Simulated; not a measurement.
# NH on Zr(0001), hcp start, 2x2 cell: work function, bands and core levels, part 3 of 4

Aim: how the adsorbate changes the work function, the valence spectrum and the core levels in NH on Zr(0001), hcp start, 2x2 cell.

DFT, PBE, plane-wave PAW, default files, scalar-relativistic (the session's first sound run).

So far, work function, upper face (eV): step 2 (the clean face) 4.16; step 3 (relaxation) 3.34.

### Step 4. Layer-resolved bands, DOS and potential (continued)

A(k,E), total over k along the path and E. Zero: Fermi level.

Ten even steps from '_' (0.0 eV⁻¹) to '@' (8.5 eV⁻¹), each cell a mean:
```
....::::::::----++****++++++****++--::::::--======--::......
__....::--::::::--++%%@@@@@@%%**==----==++++==--------::..__
::::----::::------==**######**++----------::::::::--------::
##**++==--------==++++==--====++==------::::::..::--====++##
----====--::--======::::::::::--====--::....______..::==----
========++++++==--..__________..::------::::::::::::::--====
**++==========::..________________..::----::::::::----==++**
==++==--::::::..__________________....::::::::::::::--======
..::--==--::..::..______________..::::::::::::::::--==--::..
______..::::......::..________..::......::--========::..____
__________..........::......::::........::::::::::..________
____________......__....::::..__........____________________
______________........______..........______________________
______________........::::::........________________________
__________________..__________....__________________________
____________________............____________________________
____________________________________________________________
____________________________________________________________
____________________________________________________________
____________________________________________________________
____________________________________________________________
____________________________________________________________
```
Columns: k along the path (Å⁻¹) from 0 to 3.07; rows upwards: E (eV) from -7.7 to 1.61.

A(k,E), top over k along the path and E. Zero: Fermi level.

Ten even steps from '0' (0.02 eV⁻¹) to '9' (1.65 eV⁻¹), each cell a mean:
```
222233335678888764323455443222
223332234789999865556543444322
444333444579998643333333344444
655544445666556664443222234456
345665455422112345431100112443
544457653210000134432222223345
544334421111011112333333334455
443322221111111111233334444334
122321122100000112223333322221
000011112211001222111222221100
000001111222222211111111110000
000000111112222111110000000000
122222222222222222222222222221
222222232233333322223333332222
000000001100000010000000000000
000000000000000000000000000000
000000000000000000000000000000
000000000000000000000000000000
000000000000000000000000000000
111111111110001111111000001111
000000011112222111111111111100
000000000000000000000000000000
```
Columns: k along the path (Å⁻¹) from 0 to 3.07; rows upwards: E (eV) from -7.7 to 1.61.

A(k,E), middle over k along the path and E. Zero: Fermi level.

Values in eV⁻¹, 12 rows by 16 columns, each cell a mean:
```
0.26 0.51 0.71 0.78 1.23 1.78 1.93 1.92 1.61 1.01 1.07 1.31 1.14 0.78 0.45 0.25
0.65 0.76 0.94 0.91 0.92 1.34 1.68 1.58 1.10 0.87 0.82 0.63 0.68 0.92 0.68 0.65
1.05 1.07 0.78 0.75 1.00 0.74 0.44 0.52 0.94 0.87 0.54 0.39 0.37 0.54 1.17 1.08
1.98 1.33 1.17 1.08 0.49 0.16 0.11 0.12 0.24 0.68 0.86 0.84 0.82 0.85 1.14 1.95
0.97 1.36 1.04 0.67 0.48 0.15 0.09 0.10 0.25 0.59 0.75 0.71 0.63 0.84 1.27 0.97
0.12 0.17 0.57 0.50 0.35 0.49 0.40 0.44 0.46 0.38 0.68 1.07 1.18 0.96 0.31 0.12
0.05 0.05 0.10 0.41 0.37 0.27 0.27 0.25 0.31 0.44 0.38 0.16 0.14 0.10 0.06 0.05
0.03 0.03 0.04 0.11 0.43 0.32 0.34 0.33 0.38 0.32 0.08 0.06 0.06 0.05 0.04 0.03
0.01 0.01 0.02 0.02 0.09 0.42 0.47 0.48 0.28 0.04 0.02 0.02 0.02 0.02 0.02 0.01
0.01 0.01 0.01 0.01 0.02 0.04 0.08 0.07 0.03 0.02 0.01 0.01 0.01 0.01 0.01 0.01
0.01 0.01 0.01 0.01 0.01 0.02 0.02 0.02 0.02 0.01 0.01 0.01 0.01 0.01 0.01 0.01
0.01 0.01 0.01 0.01 0.01 0.01 0.02 0.01 0.01 0.01 0.01 0.01 0.01 0.01 0.01 0.01
```
Columns: k along the path (Å⁻¹) from 0 to 3.07; rows upwards: E (eV) from -7.7 to 1.61.

A(k,E), bottom over k along the path and E. Zero: Fermi level.

Values in eV⁻¹, 12 rows by 16 columns, each cell a mean:
```
0.35 0.67 1.07 1.05 1.68 2.76 3.10 3.03 2.38 1.16 1.05 1.73 1.65 1.49 0.75 0.35
1.92 1.75 1.34 1.29 1.65 2.53 2.79 2.75 2.18 1.52 1.52 1.07 0.93 1.30 1.85 1.97
1.84 1.85 1.58 1.56 1.91 1.26 0.96 1.02 1.57 1.70 0.97 0.56 0.49 0.66 1.38 1.79
2.17 1.80 2.00 1.72 0.57 0.18 0.14 0.15 0.26 0.86 1.27 1.10 1.01 1.10 1.53 2.16
0.90 1.29 1.01 0.72 0.55 0.13 0.08 0.09 0.24 0.74 0.97 1.03 1.00 1.31 1.46 0.90
0.11 0.16 0.54 0.66 0.61 0.66 0.37 0.46 0.74 0.61 0.89 1.33 1.47 1.05 0.28 0.11
0.04 0.05 0.08 0.42 0.55 0.54 0.68 0.63 0.53 0.58 0.39 0.15 0.14 0.10 0.06 0.04
0.02 0.03 0.03 0.08 0.45 0.50 0.57 0.55 0.50 0.29 0.06 0.04 0.04 0.04 0.03 0.02
0.02 0.02 0.02 0.03 0.08 0.42 0.51 0.50 0.26 0.04 0.02 0.02 0.02 0.02 0.02 0.02
0.01 0.01 0.01 0.02 0.02 0.05 0.09 0.07 0.03 0.02 0.01 0.01 0.01 0.01 0.01 0.01
0.01 0.01 0.01 0.01 0.01 0.02 0.02 0.02 0.02 0.01 0.01 0.01 0.01 0.01 0.01 0.01
0.01 0.01 0.01 0.01 0.01 0.01 0.01 0.01 0.01 0.01 0.01 0.01 0.01 0.01 0.01 0.01
```
Columns: k along the path (Å⁻¹) from 0 to 3.07; rows upwards: E (eV) from -7.7 to 1.61.

Peaks of A(k,E) at the labelled points: for each region the eleven nearest the zero at most, each over 6 % of that point's highest, less those above the energy where the solved bands run out; weight and spread sum the levels within three half widths or 0.3 eV, so near peaks share levels. Peaks of the spectral function, the first 40 of 89 rows:

| point | weight on | E (eV) | A (1/eV) | weight near the peak | rms spread of levels (eV) |
| --- | --- | --- | --- | --- | --- |
| K | total | -6.82 | 0.514 | 0.234 | 0 |
| K | total | -4.14 | 0.642 | 0.434 | 0.159 |
| K | total | -3.84 | 0.588 | 0.434 | 0.159 |
| K | total | -1.7 | 3.28 | 3.891 | 0.183 |
| K | total | -1.32 | 7.119 | 5.089 | 0.233 |
| K | total | -0.76 | 5.448 | 3.356 | 0.165 |
| K | total | 0.12 | 7.582 | 4.774 | 0.141 |
| K | top | -6.82 | 0.499 | 0.233 | 0 |
| K | top | -4.14 | 0.576 | 0.419 | 0.159 |
| K | top | -3.84 | 0.515 | 0.419 | 0.159 |
| K | top | -3.28 | 0.145 | 0.038 | 0.031 |
| K | top | -2.46 | 0.194 | 0.072 | 0.081 |
| K | top | -1.72 | 0.583 | 0.675 | 0.187 |
| K | top | -1.34 | 1.208 | 0.816 | 0.238 |
| K | top | -0.7 | 1.012 | 0.703 | 0.208 |
| K | top | 0.3 | 1.353 | 0.937 | 0.148 |
| K | top | 0.9 | 0.545 | 0.344 | 0.198 |
| K | top | 1.54 | 0.44 | 0.253 | 0.118 |
| K | middle | -1.7 | 1.414 | 1.649 | 0.186 |
| K | middle | -1.32 | 2.943 | 2.258 | 0.244 |
| K | middle | 0.06 | 1.625 | 0.929 | 0.128 |
| K | bottom | -1.3 | 2.975 | 1.885 | 0.194 |
| K | bottom | -0.76 | 2.643 | 1.428 | 0.146 |
| K | bottom | 0.12 | 4.845 | 2.793 | 0.092 |
| Γ | total | -7 | 0.705 | 0.315 | 0 |
| Γ | total | -5.16 | 2.179 | 0.976 | 0 |
| Γ | total | -4.24 | 2.337 | 1.291 | 0.12 |
| Γ | total | -3.32 | 2.318 | 1.775 | 0.198 |
| Γ | total | -2.94 | 2.216 | 1.852 | 0.219 |
| Γ | total | -0.14 | 2.898 | 1.9 | 0.184 |
| Γ | total | 0.88 | 10.45 | 8.652 | 0.22 |
| Γ | total | 1.32 | 6.249 | 7.019 | 0.238 |
| Γ | top | -7 | 0.653 | 0.305 | 0 |
| Γ | top | -5.16 | 0.139 | 0.049 | 0 |
| Γ | top | -3.98 | 0.862 | 0.509 | 0.126 |
| Γ | top | -3.32 | 0.602 | 0.442 | 0.198 |
| Γ | top | -2.94 | 0.576 | 0.487 | 0.241 |
| Γ | top | -2.02 | 0.16 | 0.102 | 0.231 |
| Γ | top | -1.68 | 0.204 | 0.17 | 0.267 |
| Γ | top | -1.36 | 0.25 | 0.169 | 0.199 |

The DOS has structure finer than the step of the table below, so its rows give means over 2 eV, whole bins alone (the curve runs from -29.3 to 1.38 eV). Peaks (eV: height): total -26.7: 103, 0.9: 31.8; Zr 4d -1.8: 18.5, -0.8: 25.4, 0.3: 27.1, 0.9: 27.4; Zr 5s -3.9: 3.03, -3.1: 4.64, -2.6: 6.19, 0.2: 2.08; N 2p -6.9: 3.74, -3.8: 5.21; Zr 5p* 0.9: 2.23.

* holds the states left over by the projection beside any projected weight of its own. The DOS by E, zero at the Fermi level; means over each step; 7 of 8 lines; values in states/eV/cell:

```
E (eV)  total   Zr 4d   Zr 5s    N 2p   Zr 5p*     H 1s     N 2s
   -28   15.0   0.154   0.126  0.0215        0  0.00302   0.0193
   -26   33.0   0.218   0.126  0.0139        0   2.9e-4  0.00193
   -24      0       0       0       0        0        0        0
   -22      0       0       0       0        0        0        0
   -20      0       0       0       0        0        0        0
   -18      0       0       0       0        0        0        0
   -16  1.000  0.0735  0.0439  0.0259   0.0255    0.182    0.640
   -14      0       0       0       0        0   3.9e-6   1.4e-5
   -12      0       0       0       0        0        0        0
   -10      0       0       0       0        0        0        0
    -8  0.204  0.0288  0.0119   0.121  0.00517   0.0302  0.00735
    -6  0.895   0.110   0.137   0.476   0.0226    0.119   0.0303
    -4   4.60   0.903    2.34    1.25    0.102   9.7e-4  0.00577
    -2   16.9    13.2    3.06   0.196    0.422   0.0129   0.0167
     0   25.7    22.2    1.82  0.0856     1.49   0.0151   0.0117
```

Simulated valence spectra by photon energy, shown to 13 eV, since a deeper line would dwarf them at some energies; the 100 % can be that line's tail at the edge; this run's widths, added to any smearing of the DOS itself: Gaussian 0.1 eV, Lorentzian 0.1 eV plus 0.05 an eV of depth. The intensity by binding energy, zero at the Fermi level; values in % of the maximum within 13 eV:

```
binding energy (eV)  21.2 eV  60 eV  1486.7 eV  2984.3 eV  5414.7 eV
               -1.0     1.37  0.892       1.97       2.58       3.38
               -0.5     3.01   1.61       3.64       4.30       5.20
                0.0     45.8   18.7       47.0       48.0       49.6
                0.5     78.6   32.8       79.4       80.6       82.9
                1.0     90.4   37.9       90.0       89.4       88.1
                1.5     66.6   34.7       67.3       69.7       74.8
                2.0     64.5   32.3       68.8       76.3       91.9
                2.5     42.0   22.9       49.8       62.2       88.2
                3.0     15.1   14.8       21.4       32.9       56.9
                3.5     11.5   32.7       12.2       20.7       38.5
                4.0     23.7   91.5       14.5       22.8       40.6
                4.5     5.85   21.2       6.62       12.4       24.1
                5.0     1.84   5.90       3.75       7.48       14.7
                5.5     1.18   3.75       2.09       3.71       6.32
                6.0     1.38   5.08       1.84       3.10       4.89
                6.5     4.33   18.5       2.55       3.84       5.69
                7.0     9.88   43.2       4.03       5.50       7.77
                7.5     2.02   8.53       1.95       3.20       4.84
                8.0    0.737   3.00       1.65       2.90       4.46
                8.5    0.420   1.71       1.61       2.91       4.50
                9.0    0.288   1.21       1.64       2.99       4.64
                9.5    0.217  0.986       1.70       3.12       4.84
               10.0    0.173  0.874       1.77       3.28       5.08
               10.5    0.143  0.826       1.87       3.46       5.36
               11.0    0.121  0.823       1.98       3.66       5.68
               11.5        -  0.858       2.10       3.90       6.05
               12.0        -  0.938       2.26       4.18       6.47
               12.5        -   1.08       2.44       4.50       6.96
```

Maxima picked by a test of local sharpness, so broad peaks and shoulders can be missing; peaks within 0.45 eV of a curve's cut are left out. Valence peaks, by row:

```
photon energy (eV)  binding energy (eV)  height (% of the maximum within 13 eV)  main shell  its share (%)
              21.2                  6.9                                   11.25        N 2p          66.57
              21.2                  3.9                                   25.92        N 2p           61.9
              21.2                 1.85                                   70.67       Zr 4d          97.47
              21.2                  0.8                                     100       Zr 4d           99.1
              21.2                 0.15                                   71.65       Zr 4d          99.13
                60                 26.8                                   120.8       Zr 4p          98.54
                60                 15.5                                    25.3        N 2s          86.17
                60                  6.9                                   49.29        N 2p          88.69
                60                  3.9                                     100        N 2p          93.66
                60                  1.8                                   36.03       Zr 4d          67.86
                60                  1.3                                   36.44       Zr 4d           75.1
                60                  0.8                                   40.95       Zr 4d          87.54
                60                  0.2                                   29.04       Zr 4d          88.29
              1487                 26.8                                   751.6       Zr 4p          99.77
              1487                 15.5                                   10.66        N 2s          59.78
              1487                  6.9                                   4.387       Zr 4d          42.08
              1487                  3.9                                    15.4       Zr 4d          53.47
              1487                 1.85                                   73.76       Zr 4d          89.31
              1487                  0.8                                     100       Zr 4d          94.48
              1487                 0.15                                   73.46       Zr 4d          93.06
              2984                 26.8                                    1436       Zr 4p          99.84
              2984                 15.5                                   15.62        N 2s          50.72
              2984                  6.9                                   5.888       Zr 4p          37.03
              2984                  3.9                                   23.83       Zr 5s          59.81
              2984                 1.85                                   79.86       Zr 4d          75.91
              2984                  0.8                                     100       Zr 4d          86.91
              2984                  0.2                                   75.49       Zr 4d           83.3
              5415                 26.8                                    2242       Zr 4p          99.84
              5415                 15.5                                   21.84       Zr 4p          48.24
              5415                  6.9                                   8.267       Zr 4p          41.18
              5415                  3.9                                   42.02       Zr 5s          78.26
              5415                 2.55                                   88.79       Zr 5s          64.17
              5415                 2.15                                   91.05       Zr 5s          50.54
              5415                  1.9                                   93.42       Zr 4d          53.05
              5415                  0.8                                     100       Zr 4d          71.91
              5415                  0.2                                   79.33       Zr 4d          65.72
```

The planar mean, electrostatic potential oscillates, so the rows of the table below give means over windows of 1 Å about each position, cut where the curve ends. Its maxima inside the range that stand out by 2 % of the span (Å: eV): 8.7: -0.117, 11.4: 0.0994, 14.0: -0.702. Its minima: 7.5: -18.1, 10.1: -18.0, 12.7: -17.8, 15.2: -17.5.

From the Fermi level. The planar mean, electrostatic potential by z; means over each step:

z (Å), planar mean, electrostatic potential (eV) and a bar from the least value:
```
        0        3.8 #############################
        1        4.1 ##############################
        2        4.2 ##############################
        3        4.2 ##############################
        4        4.1 ##############################
        5        3.8 #############################
        6        1.6 ##########################
        7      -10.9 #######
        8      -10.5 #######
        9       -2.3 ####################
       10      -15.2 
       11       -4.0 #################
       12       -6.4 ##############
       13      -13.8 ##
       14       -2.4 ####################
       15      -13.6 ##
       16       -7.6 ############
       17        1.1 #########################
       18        2.9 ############################
       19        3.3 #############################
       20        3.3 #############################
       21        3.3 #############################
       22        3.3 #############################
       23        3.3 #############################
       24        3.4 #############################
```

The intensity has structure finer than the step of the table below, so its rows give means over 1 eV, whole bins alone (the curve runs from -29.3 to 1.38 eV). Peaks (eV: height): N K -6.9: 45.5, -3.9: 100.0; N K, E along x -3.9: 149; N K, E along y -3.9: 149; N K, E along z -6.9: 135; Zr L-beta2 -1.0: 100.0.

Shapes are the site's partial DOS without matrix elements, which overweights lines from ligand s bands. Table of intensity by emission energy less the core level's binding energy, zero at the Fermi level; means over each step; values in % of the unpolarised maximum:

```csv
emission energy less the core level's binding energy (eV),N K,"N K, E along x","N K, E along y","N K, E along z",Zr L-beta2
-28,0.599,0.563,0.563,0.672,1.06
-27,1.06,1.15,1.15,0.895,1.45
-26,0.531,0.615,0.615,0.363,1.19
-25,0.196,0.213,0.213,0.161,0.747
-24,0.108,0.108,0.108,0.109,0.515
-23,0.0796,0.0722,0.0722,0.0944,0.419
-22,0.0698,0.0575,0.0575,0.0945,0.385
-21,0.0690,0.0513,0.0513,0.104,0.382
-20,0.0746,0.0494,0.0494,0.125,0.400
-19,0.0885,0.0503,0.0503,0.165,0.437
-18,0.121,0.0534,0.0534,0.255,0.500
-17,0.229,0.0586,0.0586,0.571,0.619
-16,0.877,0.0661,0.0661,2.50,0.821
-15,0.927,0.0763,0.0763,2.63,0.901
-14,0.294,0.0901,0.0901,0.702,0.858
-13,0.229,0.109,0.109,0.469,0.912
-12,0.265,0.136,0.136,0.523,1.05
-11,0.363,0.176,0.176,0.736,1.27
-10,0.576,0.238,0.238,1.25,1.59
-9,1.16,0.340,0.340,2.81,2.10
-8,4.96,0.530,0.530,13.8,2.98
-7,33.8,0.958,0.958,99.4,4.42
-6,9.91,2.24,2.24,25.3,6.25
-5,11.6,15.4,15.4,4.02,10.6
-4,75.2,112,112,2.14,21.3
-3,18.2,26.7,26.7,1.21,45.5
-2,10.7,15.0,15.0,2.05,81.5
-1,6.95,9.29,9.29,2.27,97.3
0,2.04,2.53,2.53,0.785,65.5
```

Sums over each group's atoms; left-over states aren't shared out by site. Site centres, by row:

```
       group  element  shell  occupied states  centre of occupied part (eV)  centre up to the window's top (eV)
   adsorbate        H     1s           0.7149                        -11.12                              -10.85
   adsorbate        N     2s            1.454                        -14.85                              -14.68
   adsorbate        N     2p            4.286                        -5.032                              -4.827
     layer 1       Zr     5s            3.281                        -3.712                              -2.932
     layer 1       Zr     4p            23.59                        -26.92                              -26.92
     layer 1       Zr     4d            12.05                        -2.045                              -0.897
     layer 2       Zr     5s            3.273                        -3.921                              -3.371
     layer 2       Zr     4p            23.64                        -26.62                              -26.62
     layer 2       Zr     4d            12.61                        -1.849                             -0.8648
     layer 3       Zr     5s            3.291                        -3.887                              -3.314
     layer 3       Zr     4p            23.66                        -26.71                              -26.71
     layer 3       Zr     4d            12.48                        -1.825                             -0.8384
other layers       Zr     5s            3.654                        -3.027                              -2.382
other layers       Zr     4p            23.73                        -27.01                              -27.01
other layers       Zr     4d             12.2                        -1.499                             -0.5565
```

Window up to 1.4 eV. Shell moments, by row:

```csv
element,shell,occupied states an atom,centre of occupied part (eV),rms width of occupied part (eV),centre up to the window's top (eV),rms width up to the window's top (eV)
H,1s,0.7149,-11.12,5.071,-10.85,5.307
N,2s,1.454,-14.85,3.848,-14.68,4.161
N,2p,4.286,-5.032,3.509,-4.827,3.611
Zr,5s,0.8438,-3.62,4.884,-2.971,4.757
Zr,4p,5.914,-26.81,0.3129,-26.81,0.3129
Zr,5p*,0.1329,-1.839,2.547,-0.3623,2.115
Zr,4d,3.084,-1.804,3.343,-0.785,2.864
```

Recipe: projected DOS times atomic cross section and asymmetry factor (linear light, 30° from the polarisation), occupied states only, Fermi edge at 300 K, a Lorentzian width of 0.1 eV growing by 0.05 eV per eV of binding energy, and a resolution of 0.1 eV. Each atom is damped by exp[−depth/(λ cos θ)], θ = 0° from the normal, λ from the universal curve. Curves are cut 10 eV under the photon energy, above any shell that the free atom's threshold puts out of reach, or at the lower edge of the window: 11.2 eV at 21.2 eV, 29.4 eV at 60 eV, 29.4 eV at 1486.7 eV, 29.4 eV at 2984.3 eV and 29.4 eV at 5414.7 eV. A star in tables and legends marks shells that hold the states left over by the projection (0.7 % of the filled ones), a stand-in for orbitals that the files don't project on. Matrix elements of the solid and inelastic losses aren't modelled, nor non-dipole terms, which matter above 3 keV.

How the area divides among the shells (%):

| shell | 21.2 eV | 60 eV | 1486.7 eV | 2984.3 eV | 5414.7 eV |
| --- | --- | --- | --- | --- | --- |
| N 2s | 0.0 | 6.5 | 0.5 | 0.3 | 0.3 |
| N 2p | 9.2 | 24.2 | 0.0 | 0.0 | 0.0 |
| Zr 5s | 0.2 | 1.4 | 1.4 | 2.0 | 3.0 |
| Zr 4p | 0.0 | 52.8 | 87.9 | 92.5 | 93.9 |
| Zr 4d | 89.8 | 14.5 | 10.1 | 5.1 | 2.7 |

Regions along c: top from 14.3 to 21.6 Å, middle from 10.7 to 14.3 Å, bottom from 3.5 to 10.7 Å.

The largest force component on a free atom is 0.009 eV/Å, so the atoms are at rest for these settings too. At the Fermi level the DOS is 25.39 states/eV a cell, and on the broadened curves Zr 4d holds 87 % of the total there.

Cost of the run (SCF, states at listed k-points, fields at the nuclei and DOS, PBE, Zr16HN, 18 atoms, k-mesh 6×6×1, cutoff 420 eV): 59 s of wall time on 8 threads of Intel Xeon 6975P-C (Granite Rapids), shared host.

[end of part 3 of 4]

[Logs are printed without paths, hosts, clocks, repeated set-up lines and the standing remarks that a program may print on its own settings, such as how far it seeks lower states.]

[Hosts, paths, dates, database ids (printed as entryN), source tags and the programs' standing remarks are cut or masked in the printed files.]

[Maps of the electrostatic potential energy from the program leave out the sawtooth potential of an applied field or a dipole correction, so their vacuum need not be flat; work functions include it.]
